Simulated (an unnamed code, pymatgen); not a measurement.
## ZnSn2P2: Debye–Waller damping

Space group I4/mmm (no. 139), a = 5.4138 Å, c = 7.3850 Å.

```csv
site,atom,x,y,z
4d,Sn,1/2,0,1/4
2a,Zn,0,0,0
4e,P,0,0,0.3089
```

The structure is made up (other elements in a known structure type) and was relaxed with DFT (PBEsol) in that symmetry; it need not be stable.

Calculated with pymatgen: kinematic powder X-ray diffraction, neutral independent atoms without anomalous dispersion, Lorentz-polarisation factor of an unpolarised beam without monochromator. The library's third form-factor coefficient of Sn was corrected from 2.118 to 2.78.

Radiation: Co Kα (mean) X-rays, λ = 1.79026 Å; lines of intensity 1 or more, those present in all columns. Columns: (0) no thermal factor; (1) isotropic B of 1.42 Å² (Sn), 1.69 Å² (Zn) and 1.96 Å² (P); (2) isotropic B of 2.84 Å² (Sn), 3.38 Å² (Zn) and 3.92 Å² (P); (3) larger B, to be found. The cell is held.

| 2θ (°) | hkl | s² (Å⁻²) | I (0) | I (1) | I (2) | I (3) |
| --- | --- | --- | --- | --- | --- | --- |
| 23.66 | 101 | 0.0131 | 11.5 | 12.3 | 13.1 | 14.9 |
| 27.05 | 110 | 0.0171 | 18.6 | 20.1 | 21.7 | 25.2 |
| 28.06 | 002 | 0.0183 | 38.2 | 40.3 | 42.5 | 47.3 |
| 38.62 | 200 | 0.0341 | 100.0 | 100.0 | 100.0 | 100.0 |
| 39.37 | 112 | 0.0354 | 96.0 | 96.7 | 97.4 | 98.8 |
| 45.79 | 211 | 0.0472 | 4.5 | 4.3 | 4.1 | 3.8 |
| 47.09 | 103 | 0.0498 | 13.1 | 12.1 | 11.3 | 9.7 |
| 48.41 | 202 | 0.0525 | 34.0 | 32.5 | 31.1 | 28.4 |
| 55.77 | 220 | 0.0682 | 34.2 | 30.8 | 27.7 | 22.4 |
| 58.00 | 004 | 0.0733 | 11.1 | 9.9 | 8.9 | 7.1 |
| 62.47 | 213 | 0.0839 | 11.0 | 9.0 | 7.4 | 5.0 |
| 63.05 | 310 | 0.0853 | 4.1 | 3.9 | 3.6 | 3.1 |
| 63.57 | 222 | 0.0866 | 15.1 | 13.1 | 11.3 | 8.5 |
| 65.13 | 114 | 0.0904 | 8.3 | 7.3 | 6.4 | 5.0 |
| 70.38 | 312 | 0.1036 | 35.6 | 29.6 | 24.6 | 16.9 |
| 71.87 | 204 | 0.1075 | 23.5 | 19.0 | 15.3 | 10.0 |
| 82.81 | 400 | 0.1365 | 11.2 | 8.2 | 6.0 | 3.2 |
| 84.69 | 224 | 0.1416 | 15.6 | 11.3 | 8.3 | 4.4 |
| 89.56 | 402 | 0.1548 | 6.5 | 4.6 | 3.3 | 1.7 |
| 90.97 | 314 | 0.1587 | 7.5 | 5.5 | 4.0 | 2.2 |
| 95.37 | 420 | 0.1706 | 17.6 | 11.5 | 7.5 | 3.3 |
| 95.84 | 332 | 0.1719 | 8.9 | 6.1 | 4.2 | 2.0 |
| 99.62 | 116 | 0.1821 | 14.7 | 9.4 | 6.0 | 2.5 |
| 102.18 | 422 | 0.1889 | 11.3 | 7.3 | 4.7 | 2.0 |

**Question.** What mean B follows from the first and last columns?

ln(I/I₀) falls as −2B s², with s = sin θ/λ. The slope over the lines that keep I > 1.5 is -11.60 Å², so B ≈ 5.80 Å². The last column used isotropic B of 5.68 Å² (Sn), 6.76 Å² (Zn) and 7.84 Å² (P); the stronger scatterers weigh most. In terms of ⟨u²⟩ = B/8π², that is 0.0735 Å².

Wall times in the study that this comes from, which may hold more runs than are used here (ZnSn2P2), all on 4 threads of Arm Neoverse V2, shared host:

| program | run | level | atoms | k-mesh | cutoff | runs | wall time |
| --- | --- | --- | --- | --- | --- | --- | --- |
| pymatgen | X-ray powder pattern | – | – | – | – | 4 | 1.2 to 1.3 s each |
| unnamed code | cell relaxation | PBEsol | 5 | 9×9×9 | 420 eV | 1 | 80 s |

[Logs are printed without paths, hosts, clocks, repeated set-up lines and the standing remarks that a program may print on its own settings, such as how far it seeks lower states.]

[A formula made up here can match a known compound.]
